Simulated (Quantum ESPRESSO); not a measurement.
# Cl-SiSi-Cl chair, 1 layer, stepped through the field along the normal, part 2 of 4

Wanted: a table for Cl-SiSi-Cl chair, 1 layer against the field along the normal, and what can be fitted to it.

Quantum ESPRESSO 7.5; plane-wave DFT, PBE, GBRV ultrasoft pseudopotentials.

So far. Step 2 (Variable-cell relaxation of the reference):  The last row is no step: it is a fresh SCF in the final cell with a new plane-wave basis, -1 meV from the row before.

## (3) Self-consistent run, 0 V/Å

The self-consistent run of this member.

Level of this step: plane-wave DFT, PBE, GBRV ultrasoft pseudopotentials (Quantum ESPRESSO 7.5).

Input file m0.scf.in:

```
&control
  prefix = 'm0.scf'
  outdir = './out'
  pseudo_dir = './pseudo'
  calculation = 'scf'
  tprnfor = .true.
  tefield = .true.
  dipfield = .true.
/
&system
  ibrav = 0
  nat = 4
  ntyp = 2
  ecutwfc = 40
  ecutrho = 200
  occupations = 'smearing'
  smearing = 'fd'
  degauss = 0.002
  edir = 3
  emaxpos = 0.97
  eopreg = 0.04
  eamp = 0.0
  nbnd = 17
/
&electrons
  conv_thr = 1e-09
  mixing_beta = 0.4
  electron_maxstep = 120
  mixing_mode = 'plain'
/
ATOMIC_SPECIES
  Cl  35.4500  cl_pbe_v1.4.uspp.F.UPF
  Si  28.0850  si_pbe_v1.uspp.F.UPF
CELL_PARAMETERS angstrom
  3.89499389800000 0.00000000000000 0.00000000000000
  -1.94749694900000 3.37316366300000 0.00000000000000
  0.00000000000000 0.00000000000000 22.00000000000000
ATOMIC_POSITIONS crystal
  Cl  0.666666666700 0.333333333300 0.389089221700
  Si  0.666666666700 0.333333333300 0.483397378800
  Si  0.333333333300 0.666666666700 0.516602621200
  Cl  0.333333333300 0.666666666700 0.610910778300
K_POINTS automatic
  12 12 1 0 0 0
```

Launch:

```bash
OMP_NUM_THREADS=1 mpirun -n 4 pw.x -nk 4 -in m0.scf.in > m0.scf.out
```

What it wrote:

```text
[banner, memory and clock lines left out]
Program PWSCF v.7.5 starts
[citation notice left out]

[...]
bravais-lattice index     =            0
     lattice parameter (alat)  =       7.3605  a.u.
     unit-cell volume          =    1950.5787 (a.u.)^3
     number of atoms/cell      =            4
     number of atomic types    =            2
     number of electrons       =        22.00
     number of Kohn-Sham states=           17
     kinetic-energy cutoff     =      40.0000  Ry
     charge density cutoff     =     200.0000  Ry
     scf convergence threshold =      1.0E-09
     mixing beta               =       0.4000
     number of iterations used =            8  plain     mixing
     Exchange-correlation= SLA  PW   PBE  PBE
                           (   1   4   3   4   0   0   0)

[...]
PseudoPot. # 1 for Cl read from file:
     ./pseudo/cl_pbe_v1.4.uspp.F.UPF
     Pseudo is Ultrasoft + core correction, Zval =  7.0
     Generated by new atomic code, or converted to UPF format
     Using radial grid of  909 points,  6 beta functions with:
                l(1) =   0
                l(2) =   0
                l(3) =   1
                l(4) =   1
                l(5) =   2
                l(6) =   2
     Q(r) pseudized with  8 coefficients,  rinner =    1.300   1.300   1.300
                                                       1.300   1.300

     PseudoPot. # 2 for Si read from file:
     ./pseudo/si_pbe_v1.uspp.F.UPF
     Pseudo is Ultrasoft + core correction, Zval =  4.0
     Generated by new atomic code, or converted to UPF format
     Using radial grid of  899 points,  6 beta functions with:
                l(1) =   0
                l(2) =   0
                l(3) =   1
                l(4) =   1
                l(5) =   2
                l(6) =   2
     Q(r) pseudized with  8 coefficients,  rinner =    0.900   0.900   0.900
                                                       0.900   0.900

     atomic species   valence    mass     pseudopotential
     Cl                7.00    35.45000     Cl( 1.00)
     Si                4.00    28.08500     Si( 1.00)

     No symmetry found

[...]
number of k points=    74  Fermi-Dirac smearing, width (Ry)=  0.0020
[...]
Dense  grid:    93295 G-vectors     FFT dimensions: (  36,  36, 192)

     Smooth grid:    66713 G-vectors     FFT dimensions: (  30,  30, 180)

     Initial potential from superposition of free atoms

     starting charge      21.9986, renormalised to      22.0000

     negative rho (up, down):  2.934E-02 0.000E+00

     Adding external electric field

     Computed dipole along edir(3) :
        Dipole                0.0000 Ry au,          0.0000 Debye
        Dipole field          0.0000 Ry au,

        Potential amp.       -0.0000 Ry
        Total length         39.9110 bohr

     Starting wfcs are   16 randomized atomic wfcs +    1 random wfcs

     per-process dynamical memory:   100.5 Mb

     Self-consistent Calculation

     iteration #  1     ecut=    40.00 Ry     beta= 0.40
     Davidson diagonalization with overlap
     ethr =  1.00E-02,  avg # of iterations =  5.9

     Threshold (ethr) on eigenvalues was too large:
     Diagonalizing with lowered threshold

     Davidson diagonalization with overlap
     ethr =  3.99E-04,  avg # of iterations =  5.4

     negative rho (up, down):  2.948E-02 0.000E+00

     Adding external electric field

     Computed dipole along edir(3) :
        Dipole               -0.0000 Ry au,         -0.0000 Debye
        Dipole field         -0.0000 Ry au,

        Potential amp.        0.0000 Ry
        Total length         39.9110 bohr

     total energy              =     -85.97244704 Ry
     estimated scf accuracy    <       0.09185365 Ry

     iteration #  2     ecut=    40.00 Ry     beta= 0.40
[...]
negative rho (up, down):  2.914E-02 0.000E+00

[...]
Dipole                0.0000 Ry au,          0.0001 Debye
[...]
total energy              =     -85.97213229 Ry
     estimated scf accuracy    <       0.02286865 Ry

     iteration #  3     ecut=    40.00 Ry     beta= 0.40
[...]
negative rho (up, down):  2.890E-02 0.000E+00

[...]
Dipole               -0.0001 Ry au,         -0.0002 Debye
[...]
total energy              =     -85.97340618 Ry
     estimated scf accuracy    <       0.00199926 Ry

     iteration #  4     ecut=    40.00 Ry     beta= 0.40
[...]
negative rho (up, down):  2.869E-02 0.000E+00

[...]
Dipole                0.0001 Ry au,          0.0002 Debye
[...]
total energy              =     -85.97368696 Ry
     estimated scf accuracy    <       0.00030243 Ry

     iteration #  5     ecut=    40.00 Ry     beta= 0.40
[...]
c_bands:  1 eigenvalues not converged
     c_bands:  1 eigenvalues not converged
[...]
negative rho (up, down):  2.865E-02 0.000E+00

[...]
Dipole               -0.0003 Ry au,         -0.0007 Debye
[...]
total energy              =     -85.97372281 Ry
     estimated scf accuracy    <       0.00002695 Ry

     iteration #  6     ecut=    40.00 Ry     beta= 0.40
[...]
negative rho (up, down):  2.861E-02 0.000E+00

[...]
Dipole                0.0004 Ry au,          0.0011 Debye
[...]
total energy              =     -85.97373399 Ry
     estimated scf accuracy    <       0.00000583 Ry

     iteration #  7     ecut=    40.00 Ry     beta= 0.40
[...]
negative rho (up, down):  2.860E-02 0.000E+00

[...]
Dipole               -0.0001 Ry au,         -0.0002 Debye
[...]
total energy              =     -85.97373470 Ry
     estimated scf accuracy    <       0.00000056 Ry

     iteration #  8     ecut=    40.00 Ry     beta= 0.40
[...]
negative rho (up, down):  2.859E-02 0.000E+00

[...]
Dipole                0.0000 Ry au,          0.0000 Debye
[...]
total energy              =     -85.97373482 Ry
     estimated scf accuracy    <       0.00000009 Ry

     iteration #  9     ecut=    40.00 Ry     beta= 0.40
[...]
negative rho (up, down):  2.859E-02 0.000E+00

[...]
Dipole                0.0000 Ry au,          0.0000 Debye
[...]
total energy              =     -85.97373487 Ry
     estimated scf accuracy    <       0.00000004 Ry

     iteration # 10     ecut=    40.00 Ry     beta= 0.40
[...]
negative rho (up, down):  2.859E-02 0.000E+00

[...]
Dipole                0.0000 Ry au,          0.0000 Debye
[...]
total energy              =     -85.97373488 Ry
     estimated scf accuracy    <          3.4E-09 Ry

     iteration # 11     ecut=    40.00 Ry     beta= 0.40
[...]
negative rho (up, down):  2.859E-02 0.000E+00

[...]
Dipole                0.0000 Ry au,          0.0000 Debye
[...]
End of self-consistent calculation

          k = 0.0000 0.0000 0.0000 (  8381 PWs)   bands (ev):

   -18.4148 -18.2640 -12.8789  -8.6950  -6.7472  -5.4007  -5.4007  -5.1033
    -5.1033  -2.6898  -2.6898  -1.4110   0.6241   0.8380   0.8380   2.4291
     3.0530

          k = 0.0000 0.0962 0.0000 (  8385 PWs)   bands (ev):

   -18.3985 -18.2528 -12.8136  -8.6890  -6.7594  -5.6049  -5.4502  -5.1806
    -5.1194  -3.1732  -2.7972  -1.1155   0.6312   1.0751   1.1111   2.5123
     2.9567

[...]
the Fermi energy is    -2.0065 ev

!    total energy              =     -85.97373488 Ry
     estimated scf accuracy    <          2.9E-10 Ry
     smearing contrib. (-TS)   =      -0.00000000 Ry
     internal energy E=F+TS    =     -85.97373488 Ry

     The total energy is F=E-TS. E is the sum of the following terms:
     one-electron contribution =    -427.91237088 Ry
     hartree contribution      =     217.96341424 Ry
     xc contribution           =     -27.47384021 Ry
     ewald contribution        =     151.44906196 Ry
     electric field correction =       0.00000000 Ry

     convergence has been achieved in  11 iterations

     negative rho (up, down):  2.859E-02 0.000E+00

     Forces acting on atoms (cartesian axes, Ry/au):

     atom    1 type  1   force =     0.00000001   -0.00000001   -0.00280615
     atom    2 type  2   force =     0.00000001    0.00000000   -0.00042328
     atom    3 type  2   force =    -0.00000001   -0.00000001    0.00042324
     atom    4 type  1   force =    -0.00000001    0.00000001    0.00280620

     Total force =     0.004013     Total SCF correction =     0.000061

[...]
```

Run time: 66 s. Hardware: 4 MPI ranks of Intel Xeon Platinum 8375C at 2.90GHz (Ice Lake), shared host; peak memory 0.77 GiB; 4.2 min of CPU time.

Numbers from this step:

| Item | Value |
| --- | --- |
| free energy | -1169.7323 eV |
| Fermi energy | -2.006 eV |
| dipole along the normal | 0 e·Å |
| valence top, on the run's zero | -2.690 eV |
| conduction bottom, on the run's zero | -1.411 eV |
| gap by band count | 1.279 eV |

## (4) Potential by pp.x, 0 V/Å

plot_num = 11 writes the bare and Hartree potential, from which vacuum levels or, in a crystal, the mean potential are read.

Input file m0.pot.in:

```
&inputpp
  prefix = 'm0.scf'
  outdir = './out'
  filplot = 'm0.pot.dat'
  plot_num = 11
/
```

Launch:

```bash
OMP_NUM_THREADS=1 mpirun -n 4 pp.x -in m0.pot.in > m0.pot.out
```

What it wrote:

```text
[banner, memory and clock lines left out]
Program POST-PROC v.7.5 starts

          URL

     ./out/m0.scf.save/

     IMPORTANT: XC functional enforced from input :
     Exchange-correlation= PBE
                           (   1   4   3   4   0   0   0)
     Any further DFT definition will be discarded
     Please, verify this is what you really want

     negative rho (up, down):  2.859E-02 0.000E+00

     Adding external electric field

     Computed dipole along edir(3) :
        Dipole                0.0000 Ry au,          0.0000 Debye
        Dipole field          0.0000 Ry au,

        Potential amp.       -0.0000 Ry
        Total length         39.9110 bohr

     Calling punch_plot, plot_num =  11

     Adding external electric field

     Computed dipole along edir(3) :
        Dipole                0.0000 Ry au,          0.0000 Debye
        Dipole field          0.0000 Ry au,

        Potential amp.       -0.0000 Ry
        Total length         39.9110 bohr

     Writing data to file  m0.pot.dat
     Message from routine chdens:
     namelist plot not found or invalid, exiting
```

Run time: 1.8 s. Hardware: 4 MPI ranks; peak memory 0.12 GiB; 6.4 s of CPU time.

This step gave:

```
slope of the potential above                                          : 9.57e-6 eV/Å
upper vacuum line continued to the top atoms, over the valence top    : 5.799 eV
slope of the potential below                                          : -8.14e-6 eV/Å
lower vacuum line continued to the bottom atoms, over the valence top : 5.799 eV
vacuum level at the upper face over the valence top of the mesh       : 5.799 eV
vacuum level at the lower face over the valence top of the mesh       : 5.799 eV
```

Electrostatic potential energy of an electron, with the sawtooth; zero at the highest filled level of the SCF mesh. Potential energy, planar mean against z:

z (Å), potential energy, planar mean (eV) and a bar from the least value:
```
        0        5.8 ##############################
        1        5.8 ##############################
        2        5.8 ##############################
        3        5.8 ##############################
        4        5.8 ##############################
        5        5.8 ##############################
        6        5.8 ##############################
        7        5.7 ##############################
        8        1.1 ######################
        9       -1.8 #################
       10       -1.5 #################
       11      -11.1 
       12       -1.5 #################
       13       -1.8 #################
       14        1.1 ######################
       15        5.7 ##############################
       16        5.8 ##############################
       17        5.8 ##############################
       18        5.8 ##############################
       19        5.8 ##############################
       20        5.8 ##############################
       21        5.8 ##############################
```

[end of part 2 of 4]

[Logs are printed without paths, hosts, clocks, repeated set-up lines and the standing remarks that a program may print on its own settings, such as how far it seeks lower states.]

[Hosts, paths, dates, database ids (printed as entryN), source tags and the programs' standing remarks are cut or masked in the printed files.]

[Maps of the electrostatic potential energy from the unnamed code leave out the sawtooth potential of an applied field or a dipole correction, so their vacuum need not be flat; planar profiles and work functions include it.]
